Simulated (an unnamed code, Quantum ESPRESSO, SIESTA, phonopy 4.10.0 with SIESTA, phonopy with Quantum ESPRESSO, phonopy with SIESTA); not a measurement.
# Li3SF (Pm-3m): converging finite-displacement phonons, part 2 of 2

Which setting is enough for the force constants of Li3SF (Pm-3m)?

Quantum ESPRESSO 7.5; DFT LDA, scalar-relativistic, plane waves, JTH PAW pseudopotentials (first level; the others are named where they enter).

So far, highest optical zone-centre mode (no LO-TO term) (cm⁻¹): step 5 (from forces to phonons, Quantum ESPRESSO LDA (own cell)) 680; step 7 (from forces to phonons, cutoff 600 Ry) 689; step 10 (from forces to phonons, cutoff 80 Ry) 689; step 13 (from forces to phonons, cutoff 150 Ry) 686; step 16 (force constants by phonopy, cutoff 250 Ry) 691.

The structure was built from a prototype and need not be the compound's stable phase.

## 17. Side by side: Quantum ESPRESSO LDA JTH PAW 50 (own cell) and SIESTA LDA TZP, grid 250 Ry (continued)

Optical modes, paired by symmetry label. Frequencies side by side, by row:

```csv
q (reciprocal lattice),mode,Quantum ESPRESSO LDA JTH PAW 50 (own cell) (cm⁻¹),"SIESTA LDA TZP, grid 250 Ry (cm⁻¹)"
0 0 0,1,-222.6,-269.5
0 0 0,2,-222.6,-269.5
0 0 0,3,-222.6,-269.5
0 0 0,4,-184.8,-376.2
0 0 0,5,-184.8,-376.2
0 0 0,6,-184.8,-376.2
0 0 0,10,176.4,178.8
0 0 0,11,176.4,178.8
0 0 0,12,176.4,178.8
0 0 0,13,680.2,691
0 0 0,14,680.2,691
0 0 0,15,680.2,691
```

The largest difference on the solved modes is 191.4 cm⁻¹, 28 % of the first level's highest frequency, on a mode that goes from 185i to 376i cm⁻¹.

## 18. Forces on displaced atoms, cutoff 400 Ry

forces.py reads:

```python
import os
import numpy as np
from ase.io import read, write
from ase.units import Rydberg
from ase.calculators.siesta import Siesta
from ase.calculators.siesta.parameters import Species
from glob import glob

def calculator(label):
    return Siesta(label='siesta', directory=label, command='mpirun -n 2 siesta < PREFIX.fdf > PREFIX.out', xc='PW92', basis_set='TZP',
                  energy_shift=0.02 * Rydberg, mesh_cutoff=400 * Rydberg, spin='non-polarized', pseudo_path=os.path.abspath('pseudo'), symlink_pseudos=True,
                  species=[Species(symbol=e, basis_set='TZP', pseudopotential=e + '.psml') for e in ['F', 'S', 'Li']],
                  fdf_arguments={'kgrid.MonkhorstPack': ['4 0 0 0.0', '0 4 0 0.0', '0 0 4 0.0'], 'SCF.DM.Tolerance': 1e-6, 'MaxSCFIterations': 200, 'SCF.MustConverge': True,
                                 'ElectronicTemperature': '0.01 eV', 'SCF.Mixer.Weight': 0.2, 'SCF.Mixer.History': 8, 'Diag.ParallelOverK': True, 'PAO.Polarization.NonPerturbative': True})

forces = []
for name in sorted(glob('POSCAR-*')):
    atoms = read(name, format='vasp')
    atoms.calc = calculator(name.replace('POSCAR', 'disp'))
    forces.append(atoms.get_forces())
    print(name, 'energy', round(atoms.get_potential_energy(), 6), 'eV  largest force', round(float(abs(forces[-1]).max()), 5), 'eV/A', flush=True)
np.save('forces.npy', np.array(forces))
```

POSCAR reads:

```
F  S  Li
 1.0000000000000000
     4.3944886999999984    0.0000000000000000    0.0000000000000000
     0.0000000000000000    4.3944886999999984    0.0000000000000000
     0.0000000000000000    0.0000000000000000    4.3944886999999984
 F   S   Li 
   1   1   3
Direct
  0.0000000000000000  0.0000000000000000  0.0000000000000000
  0.5000000000000000  0.5000000000000000  0.5000000000000000
  0.5000000000000000  0.5000000000000000  0.0000000000000000
  0.5000000000000000  0.0000000000000000  0.5000000000000000
  0.0000000000000000  0.5000000000000000  0.5000000000000000
```

displace.py reads:

```python
import phonopy
from phonopy.interface.calculator import read_crystal_structure, write_supercells_with_displacements

cell, info = read_crystal_structure('POSCAR', interface_mode='vasp')
ph = phonopy.Phonopy(cell, supercell_matrix=[1, 1, 1], primitive_matrix='P')
ph.generate_displacements(distance=0.02)
write_supercells_with_displacements('vasp', ph.supercell, ph.supercells_with_displacements)
ph.save('phonopy_disp.yaml')
print(len(ph.supercells_with_displacements), 'displaced supercells of', len(ph.supercell), 'atoms')
```

Command:

```
> python displace.py
> python forces.py
```

The largest force components lie between 0.026 and 0.20 eV/Å.

## 19. Force constants by phonopy, cutoff 400 Ry

phonons.py reads:

```python
import numpy as np
import phonopy

ph = phonopy.load('phonopy_disp.yaml', produce_fc=False, is_nac=False)
f = np.load('forces.npy')
ph.forces = f - f.mean(axis=1, keepdims=True)
ph.produce_force_constants()
ph.symmetrize_force_constants()
ph.run_qpoints([[0, 0, 0]])
print('THz', np.round(ph.qpoints.frequencies[0], 3))
ph.set_irreps([0, 0, 0], degeneracy_tolerance=0.05)
ph.show_irreps()
```

Command:

```
> python phonons.py
```

The highest optical mode goes from 680 cm⁻¹ in the first run to 688 cm⁻¹ in the same cell.

## 20. The two compared: Quantum ESPRESSO LDA JTH PAW 50 (own cell) and SIESTA LDA TZP, grid 400 Ry

Numbers from this step:

```yaml
root_mean_square_difference: 97.45 cm⁻¹
largest_difference: 189.1 cm⁻¹
```

Optical modes, paired by symmetry label. Frequencies side by side, by row:

```csv
q (reciprocal lattice),mode,Quantum ESPRESSO LDA JTH PAW 50 (own cell) (cm⁻¹),"SIESTA LDA TZP, grid 400 Ry (cm⁻¹)"
0 0 0,1,-222.6,-269.3
0 0 0,2,-222.6,-269.3
0 0 0,3,-222.6,-269.3
0 0 0,4,-184.8,-373.8
0 0 0,5,-184.8,-373.8
0 0 0,6,-184.8,-373.8
0 0 0,10,176.4,178
0 0 0,11,176.4,178
0 0 0,12,176.4,178
0 0 0,13,680.2,688.2
0 0 0,14,680.2,688.2
0 0 0,15,680.2,688.2
```

The largest difference on the solved modes is 189.1 cm⁻¹, 28 % of the first level's highest frequency, on a mode that goes from 185i to 374i cm⁻¹.

## 21. All levels side by side

Results are set side by side.

Optical modes at the zone centre, no LO-TO term. Levels:

```csv
level,volume (Å³/atom),highest (cm⁻¹),median (cm⁻¹),lowest optical (cm⁻¹),imaginary modes
Quantum ESPRESSO LDA JTH PAW 50 (own cell),16.97,680.2,-4.2,-222.6,6
"SIESTA LDA TZP, grid 600 Ry",16.97,688.8,-46.8,-378.7,6
"SIESTA LDA TZP, grid 80 Ry",16.97,688.6,21,-357.8,6
"SIESTA LDA TZP, grid 150 Ry",16.97,685.5,-47,-368,6
"SIESTA LDA TZP, grid 250 Ry",16.97,691,-45.4,-376.2,6
"SIESTA LDA TZP, grid 400 Ry",16.97,688.2,-45.6,-373.8,6
```

The highest mode spans 680.2 to 691.0 cm⁻¹ over the rows.

## 22. Summary of results

| Property | Result |
| --- | --- |
| space group after relaxation | Pm-3m |
| highest and lowest optical mode, Quantum ESPRESSO LDA JTH PAW 50 (own cell) | 680 and -223 cm⁻¹ |
| highest and lowest optical mode, SIESTA LDA TZP, grid 600 Ry | 689 and -379 cm⁻¹ |
| highest and lowest optical mode, SIESTA LDA TZP, grid 80 Ry | 689 and -358 cm⁻¹ |
| highest and lowest optical mode, SIESTA LDA TZP, grid 150 Ry | 686 and -368 cm⁻¹ |
| highest and lowest optical mode, SIESTA LDA TZP, grid 250 Ry | 691 and -376 cm⁻¹ |
| highest and lowest optical mode, SIESTA LDA TZP, grid 400 Ry | 688 and -374 cm⁻¹ |
| highest optical zone-centre mode (no LO-TO term) (first level) | 680.2 cm⁻¹ |

In words: Beside grid 600 Ry, grid 250 Ry and grid 400 Ry hold all modes within the tolerance of 7 cm⁻¹, while grid 80 Ry moves one by 94.9 cm⁻¹. Against the plane-wave reference grid 600 Ry misses by 15 % of its highest frequency (root mean square), an offset that the series doesn't resolve (program, basis, potentials). With Quantum ESPRESSO LDA the optical modes of Li3SF at the zone centre run from 223i to 680 cm⁻¹, so the structure is a saddle point at this level. Without the LO-TO term the highest polar mode is the transverse one. Every level has imaginary modes at the zone centre, so this structure is a saddle point. All members share one cell. These are harmonic frequencies at zero temperature: anharmonic shifts and linewidths and thermal expansion are left out. The unnamed code's run uses PAW files made for PBE under another functional. The structure is a hypothetical one, built on a prototype.

[Host names and launcher messages were left out of these logs when they were recorded.]

[Logs are printed without paths, hosts, clocks, repeated set-up lines and the standing remarks that a program may print on its own settings, such as how far it seeks lower states.]

[Hosts, paths, dates, database ids (printed as entryN), source tags and the programs' standing remarks are cut or masked in the printed files.]
